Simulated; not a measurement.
# Be3ZnN2O (built on the sites of a database entry of Ba3ZnN2O): phonons up a ladder of methods

Aim: how much do the phonons of Be3ZnN2O (built on the sites of a database entry of Ba3ZnN2O) hang on the functional and the potentials, and what does each cost?

Method: DFT PBEsol, scalar-relativistic, plane waves, PAW, in the first sound run; inputs show where later runs differ.

The structure was built from a prototype and need not be the compound's stable phase.

## 1. The starting structure

The structure is tetragonal, space group P4/mmm (No. 123). The conventional cell has a = 2.578 Å, b = 2.578 Å, c = 5.773 Å, α = 90.00°, β = 90.00°, γ = 90.00°. Nearest to Be lie 1 O at 1.63 Å and 4 N at 1.83 Å. Nearest to Be lie 2 N at 1.73 Å and 4 O at 1.82 Å. Zn has 2 N at 1.15 Å nearest. Nearest to N lie 1 Zn at 1.15 Å and 5 Be at 1.73 to 1.83 Å. Nearest to O lie 6 Be at 1.63 to 1.82 Å. Farther neighbours and most contacts between anions are not listed.

Structure file:

```cif
data_structure
_symmetry_space_group_name_H-M 'P4/mmm'
_symmetry_Int_Tables_number 123
_cell_length_a 2.5778
_cell_length_b 2.5778
_cell_length_c 5.7726
_cell_angle_alpha 90.000
_cell_angle_beta 90.000
_cell_angle_gamma 90.000
_cell_volume 38.36
loop_
_atom_site_label
_atom_site_type_symbol
_atom_site_symmetry_multiplicity
_atom_site_Wyckoff_symbol
_atom_site_fract_x
_atom_site_fract_y
_atom_site_fract_z
_atom_site_occupancy
Be1 Be 2 g 0.00000 0.00000 0.21788 1
Be2 Be 1 d 0.50000 0.50000 0.50000 1
Zn1 Zn 1 c 0.50000 0.50000 0.00000 1
N1 N 2 h 0.50000 0.50000 0.80054 1
O1 O 1 b 0.00000 0.00000 0.50000 1
```

## 2. Coarse relaxation

The start is far from rest, so a relaxation with loose tolerances brings it close first.

input.yaml reads:

```yaml
crystal:
  lattice:
    - [2.57778, 0.0, 0.0]
    - [0.0, 2.57778, 0.0]
    - [0.0, 0.0, 5.77258]
  atoms:
    - { symbol: Be, position: [0.0, 0.0, 0.217885] }
    - { symbol: Be, position: [0.0, 0.0, 0.782115] }
    - { symbol: Be, position: [0.5, 0.5, 0.5] }
    - { symbol: Zn, position: [0.5, 0.5, 0.0] }
    - { symbol: "N", position: [0.5, 0.5, 0.80054] }
    - { symbol: "N", position: [0.5, 0.5, 0.19946] }
    - { symbol: O, position: [0.0, 0.0, 0.5] }
kpoints:
  mp_grid: { grid: [8, 8, 4] }
hamiltonian:
  xc: pbesol
scf:
  occupations: { method: gaussian, width: 0.1 }
output:
  forces: true
  stress: true
  eigenvalues: true
relax:
  adjacent_minimum: "off"
  f_tol: 0.05
  max_steps: 80
  cell: { stress_tol: 0.5 }
```

Launch:

```sh
$ dft run input.yaml --threads 8 --pin off --max-ram 14336MiB --backend cpu --events-out ev --progress --plain --runs-dir out
```

Numbers of over 12 decimals in the logs are rounded to 6 here.

Output:

```text
The last accepted step is kept in <dir> (removed where the run ends without a failure and the disk answers)
Engine: dft, aarch64-unknown-linux-gnu
Pseudopotentials: kind: paw
Pseudopotential: Be, paw, valence charge 2, recommended cutoff 420 eV (normal), Be.paw
Pseudopotential: Zn, paw, valence charge 12, recommended cutoff 420 eV (normal), Zn.paw
[...]
cell:  # Å, volume = 52.8759 Å³
    - [2.652411, 0, 0.0]
    - [0, 2.652411, 0.0]
    - [0.0, 0.0, 7.515820]
  atoms:
    - { symbol: Be, position: [0, 0, 0.277668] }
    - { symbol: Be, position: [0, 0, 0.722332] }
    - { symbol: Be, position: [0.500000, 0.500000, 0.5] }
    - { symbol: Zn, position: [0.500000, 0.500000, 0] }
    - { symbol: N, position: [0.500000, 0.500000, 0.754040] }
    - { symbol: N, position: [0.500000, 0.500000, 0.245960] }
    - { symbol: O, position: [0, 0, 0.5] }
[key lines of the parts left out:]
SCF converged after 6 iterations
Free energy (F): -4872.935093 eV
Fermi energy:    10.737507 eV
P = ⅓ Tr σ = 0.1388 GPa (1.388 kbar)
```

The job ended after 16 s (8 threads of Arm Neoverse N1, shared host; peak memory 0.46 GiB; 99 s of CPU time).

Relaxation path:

| step | energy less that of the first step (eV) | largest force component (eV/Å) | pressure (GPa) | volume (Å³) |
| --- | --- | --- | --- | --- |
| 1 | 0.0000 | 88.2819 | 357.12 | 38.36 |
| 2 | -25.3330 | 27.8848 | 167.78 | 40.79 |
| 3 | -31.8575 | 12.4292 | 91.74 | 43.80 |
| 4 | -35.2577 | 4.8228 | 44.82 | 46.97 |
| 5 | -36.7917 | 1.7890 | 17.65 | 49.88 |
| 6 | -37.1532 | 0.8709 | -0.04 | 52.08 |
| 7 | -37.2057 | 0.4026 | 0.18 | 51.76 |
| 8 | -37.2128 | 0.1176 | -0.21 | 51.67 |
| 9 | -37.2155 | 0.0089 | 0.16 | 51.49 |
| 10* | -37.6882 | 0.1381 | 8.21 | 51.49 |
| 11 | -37.7591 | 0.0394 | 1.85 | 52.64 |
| 12 | -37.7643 | 0.0166 | -0.65 | 53.03 |
| 13 | -37.7656 | 0.0089 | 0.04 | 52.88 |
| 14* | -37.7733 | 0.0067 | 0.14 | 52.88 |

Relaxation steps marked * repeat the geometry before them on a plane-wave basis chosen anew for their cell, so energy and pressure can jump there.

The run keeps the 16 symmetry operations that it works with, so distortions that break them were not tested.

| cell as run | before | after | change |
| --- | --- | --- | --- |
| a (Å) | 2.578 | 2.652 | +2.9 % |
| b (Å) | 2.578 | 2.652 | +2.9 % |
| c (Å) | 5.773 | 7.516 | +30.2 % |
| volume (Å³/atom) | 5.48 | 7.55 | +37.8 % |

The atoms that moved most (Å, as changes of fractional coordinates times the final cell):

| atom | dx | dy | dz | length |
| --- | --- | --- | --- | --- |
| Be1 | 0.000 | 0.000 | 0.449 | 0.449 |
| Be2 | 0.000 | 0.000 | -0.449 | 0.449 |
| N6 | 0.000 | 0.000 | 0.349 | 0.349 |
| N5 | 0.000 | 0.000 | -0.349 | 0.349 |

This step gave:

```
pressure          : 0.1388 GPa
volume per atom   : 7.554 Å³
gap on the k-mesh : 0 eV
```

In this step the volume went from 5.48 to 7.55 Å³/atom.

## 3. Bringing the structure to rest

Harmonic phonons are second derivatives at a point where the forces vanish, and they are wanted at zero stress, so atoms and cell are relaxed first.

input.yaml reads:

```yaml
crystal:
  lattice:
    - [2.652411116, 0.0, 0.0]
    - [0.0, 2.652411116, 0.0]
    - [0.0, 0.0, 7.5158203276]
  atoms:
    - { symbol: Be, position: [0.0, 0.0, 0.2776681364] }
    - { symbol: Be, position: [0.0, 0.0, 0.7223318636] }
    - { symbol: Be, position: [0.5, 0.5, 0.5] }
    - { symbol: Zn, position: [0.5, 0.5, 0.0] }
    - { symbol: "N", position: [0.5, 0.5, 0.7540400365] }
    - { symbol: "N", position: [0.5, 0.5, 0.2459599635] }
    - { symbol: O, position: [0.0, 0.0, 0.5] }
kpoints:
  mp_grid: { grid: [14, 14, 6] }
hamiltonian:
  xc: pbesol
scf:
  occupations: { method: gaussian, width: 0.1 }
output:
  forces: true
  stress: true
  eigenvalues: true
relax:
  adjacent_minimum: "off"
  f_tol: 0.005
  max_steps: 80
  cell: { stress_tol: 0.05 }
```

Output:

```text
[...]
Crystal: 7 atoms, lattice volume = 52.876 Å³
Basis set: ecut = 420 eV, 1029 PW (Γ), exchange–correlation on 36×36×108 points (8 copies of the dense FFT grid, shifted against one another)
Bands: 24, of which v1, the nominal top of the filled ones, is band 17 counted from 1 (16 counted from 0)
Symmetry: 16 space group operations
[...]
k-points: 144 of 1176
[...]
cell:  # Å, volume = 53.0140 Å³
    - [2.656834, 0, 0]
    - [0, 2.656834, 0]
    - [0, 0, 7.510379]
  atoms:
    - { symbol: Be, position: [0, 0, 0.277867] }
    - { symbol: Be, position: [0, 0, 0.722133] }
    - { symbol: Be, position: [0.5, 0.5, 0.5] }
    - { symbol: Zn, position: [0.5, 0.5, 0] }
    - { symbol: N, position: [0.5, 0.5, 0.754008] }
    - { symbol: N, position: [0.5, 0.5, 0.245992] }
    - { symbol: O, position: [0, 0, 0.5] }
[key lines of the parts left out:]
SCF converged after 7 iterations
Free energy (F): -4872.909351 eV
Fermi energy:    10.612175 eV
P = ⅓ Tr σ = 0.0032 GPa (0.032 kbar)
```

Wall time 22 s (8 threads); peak memory 0.55 GiB; 2.6 min of CPU time.

The steps of the relaxation:

| step | energy less that of the first step (eV) | largest force component (eV/Å) | pressure (GPa) | volume (Å³) |
| --- | --- | --- | --- | --- |
| 1 | 0.0000 | 0.0115 | 0.36 | 52.88 |
| 2 | 0.0001 | 0.0062 | 0.17 | 52.93 |
| 3 | 0.0003 | 0.0063 | -0.05 | 53.00 |
| 4 | 0.0003 | 0.0048 | -0.05 | 53.01 |
| 5 | 0.0003 | 0.0033 | -0.02 | 53.01 |
| 6* | -0.0003 | 0.0032 | -0.01 | 53.01 |
| 7 | -0.0003 | 0.0018 | 0.00 | 53.01 |
| 8* | -0.0003 | 0.0018 | 0.00 | 53.01 |

Relaxation steps marked * repeat the geometry before them on a plane-wave basis chosen anew for their cell, so energy and pressure can jump there.

The run keeps the 16 symmetry operations that it works with, so distortions that break them were not tested.

| conventional cell, symmetrised | before | after | change |
| --- | --- | --- | --- |
| a (Å) | 2.652 | 2.657 | +0.2 % |
| b (Å) | 2.652 | 2.657 | +0.2 % |
| c (Å) | 7.516 | 7.510 | -0.1 % |
| volume (Å³/atom) | 7.55 | 7.57 | +0.3 % |

Final coordinates:

```
Be Zn N O
1.0
     2.65683    0.00000    0.00000
     0.00000    2.65683    0.00000
     0.00000    0.00000    7.51038
Be Zn N O
3 1 2 1
Cartesian
  0.0000 0.0000 2.0869
  0.0000 0.0000 5.4235
  1.3284 1.3284 3.7552
  1.3284 1.3284 0.0000
  1.3284 1.3284 5.6629
  1.3284 1.3284 1.8475
  0.0000 0.0000 3.7552
```

This step gave:

```yaml
pressure: 0.003171 GPa
volume_per_atom: 7.573 Å³
```

In this step the volume went from 7.55 to 7.57 Å³/atom.

## 4. Relaxing to small forces for the phonons

Phonons need a cell at rest on their own settings, so the relaxation is repeated with tight tolerances on forces and stress, using the mesh and the filling of the phonon run that follows.

input.yaml reads:

```yaml
crystal:
  lattice:
    - [2.6568342596, 0.0, 0.0]
    - [0.0, 2.6568342596, 0.0]
    - [0.0, 0.0, 7.5103786523]
  atoms:
    - { symbol: Be, position: [0.0, 0.0, 0.2778668897] }
    - { symbol: Be, position: [0.0, 0.0, 0.7221331103] }
    - { symbol: Be, position: [0.5, 0.5, 0.5] }
    - { symbol: Zn, position: [0.5, 0.5, 0.0] }
    - { symbol: "N", position: [0.5, 0.5, 0.7540084433] }
    - { symbol: "N", position: [0.5, 0.5, 0.2459915567] }
    - { symbol: O, position: [0.0, 0.0, 0.5] }
kpoints:
  mp_grid: { grid: [16, 16, 6] }
hamiltonian:
  xc: pbesol
scf:
  occupations: { method: methfessel_paxton, width: 0.2 }
output:
  forces: true
  stress: true
  eigenvalues: true
relax:
  adjacent_minimum: "off"
  f_tol: 0.001
  max_steps: 60
  cell: { stress_tol: 0.01 }
```

Output:

```text
[...]
Crystal: 7 atoms, lattice volume = 53.014 Å³
Basis set: ecut = 420 eV, 1029 PW (Γ), exchange–correlation on 36×36×108 points (8 copies of the dense FFT grid, shifted against one another)
Bands: 24, of which v1, the nominal top of the filled ones, is band 17 counted from 1 (16 counted from 0)
Symmetry: 16 space group operations
[...]
k-points: 180 of 1536
[...]
cell:  # Å, volume = 52.9914 Å³
    - [2.655844, 0, 0]
    - [0, 2.655844, 0]
    - [0, 0, 7.512780]
  atoms:
    - { symbol: Be, position: [0, 0, 0.277783] }
    - { symbol: Be, position: [0, 0, 0.722217] }
    - { symbol: Be, position: [0.5, 0.5, 0.5] }
    - { symbol: Zn, position: [0.5, 0.5, 0] }
    - { symbol: N, position: [0.5, 0.5, 0.754053] }
    - { symbol: N, position: [0.5, 0.5, 0.245947] }
    - { symbol: O, position: [0, 0, 0.5] }
[key lines of the parts left out:]
SCF converged after 7 iterations
Free energy (F): -4872.907614 eV
Fermi energy:    10.618447 eV
P = ⅓ Tr σ = 0.0001 GPa (0.001 kbar)
```

Elapsed: 26 s, on 8 threads; peak memory 0.58 GiB; 3.2 min of CPU time.

Little changed from the start: no atom moved by 0.005 Å and no cell edge by 0.1 %.

Numbers from this step:

* pressure: 1.41e-4 GPa
* volume per atom: 7.570 Å³

The largest force component left is 0.073 meV/Å and the pressure is 0.000 GPa, within the tolerances set. The cell now holds 7.57 Å³/atom.

## 5. Phonons at this level, cutoff 420 eV, task phonons by linear response

Phonons at the base level, against which the other rungs are read.

input.yaml reads:

```yaml
crystal:
  lattice:
    - [2.6558438945, 0.0, 0.0]
    - [0.0, 2.6558438945, 0.0]
    - [0.0, 0.0, 7.5127804458]
  atoms:
    - { symbol: Be, position: [0.0, 0.0, 0.2777832936] }
    - { symbol: Be, position: [0.0, 0.0, 0.7222167064] }
    - { symbol: Be, position: [0.5, 0.5, 0.5] }
    - { symbol: Zn, position: [0.5, 0.5, 0.0] }
    - { symbol: "N", position: [0.5, 0.5, 0.7540531529] }
    - { symbol: "N", position: [0.5, 0.5, 0.2459468471] }
    - { symbol: O, position: [0.0, 0.0, 0.5] }
kpoints:
  mp_grid: { grid: [16, 16, 6] }
hamiltonian:
  xc: pbesol
scf:
  occupations: { method: methfessel_paxton, width: 0.2 }
output:
  eigenvalues: true
phonons:
  method: dfpt
```

Output:

```text
zone centre: on kpoints.mp_grid the ground state, and the responses unless they are solved on pairs of k-points, stand on 324 of the mesh's 1536 k-points, reduced under 4 symmetry operations, with k and −k counted as one. Each operation leaves every solved displacement unchanged or reverses it
[...]
Crystal: 7 atoms, lattice volume = 52.991 Å³
Basis set: ecut = 420 eV, 1029 PW (Γ), exchange–correlation on 36×36×108 points (8 copies of the dense FFT grid, shifted against one another)
Bands: 24, of which v1, the nominal top of the filled ones, is band 17 counted from 1 (16 counted from 0)
Symmetry: 16 space group operations
k-points: 324 of 1536 (irreducible under 4 space group operations, time reversal used)
[...]
SCF iter   1: F=—  HF=-4872.937520 eV  |F-HF|=—  |Δ(HF+E_count)|=         —  Δρ=1.45e-2  dr2=9.21e-2  ethr=1.77e-3  ⟨swp⟩=6.0  Hψ=39864  notcnv=0  defer=5
[...]
SCF iter  13: F=-4872.907614 eV  HF=-4872.907614 eV  |F-HF|=9.09e-12  |Δ(HF+E_count)|=  1.91e-11  S|Δr|=    0.00e0  Δρ=1.07e-7  dr2=3.77e-12  ethr=1.00e-12  ⟨swp⟩=10.0  Hψ=38316  notcnv=0
SCF 1 converged in 13 iterations: F = -4872.907614 eV  dr2 = 3.77e-12
[...]
DFPT response loops at Γ: preconditioner auto → Kerker (q_TF=auto, 2.534 Å⁻¹) (partly filled bands, converged f_vac=0.000); β = 1.00, the filter's whole step (`scf.mixing.beta` (0.50) is not read by the response loops under this deck's `scf.mixing.preconditioner`; to damp them name `kerker` or `kerker_dos`, under which they read `scf.mixing.beta`, and type it under 1.00, their step now; both keys bind the ground state too); Broyden in place of MSR1
SCF converged after 13 iterations
[...]
Free energy (F): -4872.907614 eV
[...]
Internal energy: -4872.905808 eV  (E = F + TS)
E sigma→0 (E₀):  -4872.907162 eV
Entropy (-TS):   -0.001806 eV (-0.258 meV/atom)
Fermi energy:    10.618447 eV
[...]
--- Band table (eV; the first three rows and the last of 324) ---
  k-point 0: bands = [... 13 lower, 9.5510, 9.5510, 9.6495, 9.6495, 11.5051, 16.3815, 17.7408, 18.8652, ... 3 higher]
  k-point 1: bands = [... 13 lower, 9.4115, 9.4115, 9.7877, 9.7877, 11.6779, 16.2752, 17.6973, 18.6781, ... 3 higher]
  k-point 2: bands = [... 13 lower, 9.2796, 9.2796, 9.9171, 9.9171, 12.0076, 16.0307, 17.6125, 18.4755, ... 3 higher]
  k-point 323: bands = [... 13 lower, 6.3615, 6.3615, 7.4755, 8.0294, 13.3088, 13.3088, 13.5504, 15.0529, ... 3 higher]
--- Phonons (Γ-DFPT): 10 representative perturbations + reference, on 324 of 1536 k-points (Σ response iterations 34) ---
  k mesh reduced under 4 symmetry operations, with k and −k counted as one. Each operation leaves every solved displacement unchanged or reverses it
  ASR residual: 1.745e-4 → 0.000e0 eV/Å²; symmetrization residual: 7.216e-7 eV/Å²
  ASR residual per site (eV/Å²): 9.12e-5 9.12e-5 1.67e-4 8.86e-5 5.12e-5 5.12e-5 1.75e-4
  Γ frequencies (cm⁻¹): -225.32 -225.32 0.00 0.00 0.00 137.70 137.70 170.48 191.26 191.26 238.22 238.22 263.63 263.63 372.70 372.70 471.73 559.31 703.01 798.08 820.85
  non-analytic LO–TO correction: not included (Born effective charges unavailable; polar crystals: no LO–TO splitting at Γ)
```

The job ended after 1.7 min (8 threads; peak memory 1.7 GiB; 12 min of CPU time).

In the SCF lines HF is the Harris–Foulkes energy and dr2 the Hartree energy of the density residual, in eV; the loop may stop once dr2 is under the threshold and the program's other checks hold. Hψ counts applications of the Hamiltonian.

This step gave:

- sum-rule residual before enforcement: 1.75e-4 eV/Å²
- point group: 4/mmm
- highest optical mode at the zone centre (no LO-TO term): 820.9 cm⁻¹
- lowest optical zone-centre mode: -225.3 cm⁻¹

Patterns of degenerate modes are one choice out of their space. The modes at Γ (shares of kinetic energy by element, %) (negative means imaginary):

| mode | frequency (cm⁻¹) | symmetry | Be % | Zn % | N % | O % |
| --- | --- | --- | --- | --- | --- | --- |
| 1 | -225.3 | Eu | 66 | 0 | 3 | 31 |
| 2 | -225.3 | Eu | 66 | 0 | 3 | 31 |
| 3 | 0.0 | acoustic | 20 | 48 | 21 | 12 |
| 4 | 0.0 | acoustic | 20 | 48 | 21 | 12 |
| 5 | 0.0 | acoustic | 20 | 48 | 21 | 12 |
| 6 | 137.7 | Eu | 18 | 52 | 21 | 9 |
| 7 | 137.7 | Eu | 18 | 52 | 21 | 9 |
| 8 | 170.5 | A2u | 84 | 11 | 4 | 1 |
| 9 | 191.3 | Eg | 11 | 0 | 89 | 0 |
| 10 | 191.3 | Eg | 11 | 0 | 89 | 0 |
| 11 | 238.2 | Eu | 56 | 0 | 39 | 5 |
| 12 | 238.2 | Eu | 56 | 0 | 39 | 5 |
| 13 | 263.6 | Eg | 89 | 0 | 11 | 0 |
| 14 | 263.6 | Eg | 89 | 0 | 11 | 0 |
| 15 | 372.7 | Eu | 41 | 0 | 16 | 43 |
| 16 | 372.7 | Eu | 41 | 0 | 16 | 43 |
| 17 | 471.7 | A2u | 32 | 32 | 5 | 31 |
| 18 | 559.3 | A1g | 55 | 0 | 45 | 0 |
| 19 | 703.0 | A2u | 62 | 1 | 12 | 25 |
| 20 | 798.1 | A2u | 2 | 8 | 59 | 31 |
| 21 | 820.9 | A1g | 45 | 0 | 55 | 0 |

Displacements in mode 1 (-225.3 cm⁻¹), the largest set to 1:
```
Be1  0.00  0.16  0.00
Be2  0.00  0.16  0.00
Be3  0.00  1.00  0.00
Zn4  0.00  0.00  0.00
N5   0.00 -0.13  0.00
N6   0.00 -0.13  0.00
O7   0.00 -0.53  0.00
```

Displacements in mode 20 (798.1 cm⁻¹), the largest set to 1:
```
Be1  0.00  0.00 -0.06
Be2  0.00  0.00 -0.06
Be3  0.00  0.00 -0.29
Zn4  0.00  0.00  0.25
N5   0.00  0.00 -1.00
N6   0.00  0.00 -1.00
O7   0.00  0.00  0.96
```

Acoustic zeros apart, the lowest mode solved is imaginary, 225.3i cm⁻¹, so the energy falls along it.

## 6. Relaxation at the next level, cutoff 420 eV, level LDA, PAW

LDA is the simplest rung. It overbinds, so a smaller cell is to be expected. The cell is relaxed at this level first, starting from the base cell; the level goes from PBEsol, PAW to LDA, PAW.

This step: DFT LDA, scalar-relativistic, plane waves, PAW.

input.yaml, as its differences from that of step 5:

```diff
@@ -16,3 +16,3 @@
 hamiltonian:
-  xc: pbesol
+  xc: lda
 scf:
@@ -20,4 +20,9 @@
 output:
+  forces: true
+  stress: true
   eigenvalues: true
-phonons:
-  method: dfpt
+relax:
+  adjacent_minimum: "off"
+  f_tol: 0.001
+  max_steps: 60
+  cell: { stress_tol: 0.01 }
```

Output:

```text
[...]
Crystal: 7 atoms, lattice volume = 52.991 Å³
Basis set: ecut = 420 eV, 1029 PW (Γ)
Bands: 24, of which v1, the nominal top of the filled ones, is band 17 counted from 1 (16 counted from 0)
Symmetry: 16 space group operations
[...]
k-points: 180 of 1536
[...]
cell:  # Å, volume = 51.4063 Å³
    - [2.627259, 0, 0.0]
    - [0, 2.627259, 0.0]
    - [0.0, 0.0, 7.447504]
  atoms:
    - { symbol: Be, position: [0, 0, 0.278094] }
    - { symbol: Be, position: [0, 0, 0.721906] }
    - { symbol: Be, position: [0.500000, 0.500000, 0.5] }
    - { symbol: Zn, position: [0.500000, 0.500000, 0] }
    - { symbol: N, position: [0.500000, 0.500000, 0.754113] }
    - { symbol: N, position: [0.500000, 0.500000, 0.245887] }
    - { symbol: O, position: [0, 0, 0.5] }
[key lines of the parts left out:]
SCF converged after 7 iterations
Free energy (F): -4817.497233 eV
Fermi energy:    10.846151 eV
P = ⅓ Tr σ = -0.0076 GPa (-0.076 kbar)
```

Wall time 33 s (8 threads); peak memory 0.57 GiB; 4 min of CPU time.

The steps of the relaxation:

| step | energy less that of the first step (eV) | largest force component (eV/Å) | pressure (GPa) | volume (Å³) |
| --- | --- | --- | --- | --- |
| 1 | 0.0000 | 0.1378 | -6.08 | 52.99 |
| 2 | -0.0265 | 0.1015 | -3.03 | 52.19 |
| 3 | -0.0376 | 0.0130 | 0.12 | 51.42 |
| 4 | -0.0375 | 0.0018 | 0.00 | 51.45 |
| 5 | -0.0375 | 0.0010 | 0.00 | 51.45 |
| 6 | -0.0375 | 0.0018 | 0.00 | 51.46 |
| 7 | -0.0375 | 0.0000 | 0.00 | 51.46 |
| 8* | -0.0306 | 0.0008 | -0.19 | 51.46 |
| 9 | -0.0309 | 0.0001 | 0.00 | 51.41 |
| 10* | -0.0306 | 0.0001 | -0.01 | 51.41 |

Relaxation steps marked * repeat the geometry before them on a plane-wave basis chosen anew for their cell, so energy and pressure can jump there.

Forces are held to the 16 operations that the run works with; a distortion that breaks them can't arise in this run.

| conventional cell, symmetrised | before | after | change |
| --- | --- | --- | --- |
| a (Å) | 2.656 | 2.627 | -1.1 % |
| b (Å) | 2.656 | 2.627 | -1.1 % |
| c (Å) | 7.513 | 7.448 | -0.9 % |
| volume (Å³/atom) | 7.57 | 7.34 | -3.0 % |

The relaxed structure:

```cif
data_structure
_symmetry_space_group_name_H-M 'P 1'
_symmetry_Int_Tables_number 1
_cell_length_a 2.6273
_cell_length_b 2.6273
_cell_length_c 7.4475
_cell_angle_alpha 90.000
_cell_angle_beta 90.000
_cell_angle_gamma 90.000
_cell_volume 51.41
loop_
_atom_site_label
_atom_site_type_symbol
_atom_site_fract_x
_atom_site_fract_y
_atom_site_fract_z
_atom_site_occupancy
Be1 Be 0.00000 0.00000 0.27809 1
Be2 Be 0.00000 0.00000 0.72191 1
Be3 Be 0.50000 0.50000 0.50000 1
Zn4 Zn 0.50000 0.50000 0.00000 1
N5 N 0.50000 0.50000 0.75411 1
N6 N 0.50000 0.50000 0.24589 1
O7 O 0.00000 0.00000 0.50000 1
```

Numbers from this step:

```
pressure        : -0.007603 GPa
volume per atom : 7.344 Å³
```

The volume is 7.34 Å³/atom, -3.0 % against the base level.

(Part 1 of 3 ends here.)

[Logs are printed without paths, hosts, clocks, repeated set-up lines and the standing remarks that a program may print on its own settings, such as how far it seeks lower states.]

[Hosts, paths, dates, database ids (printed as entryN), source tags and the programs' standing remarks are cut or masked in the printed files.]
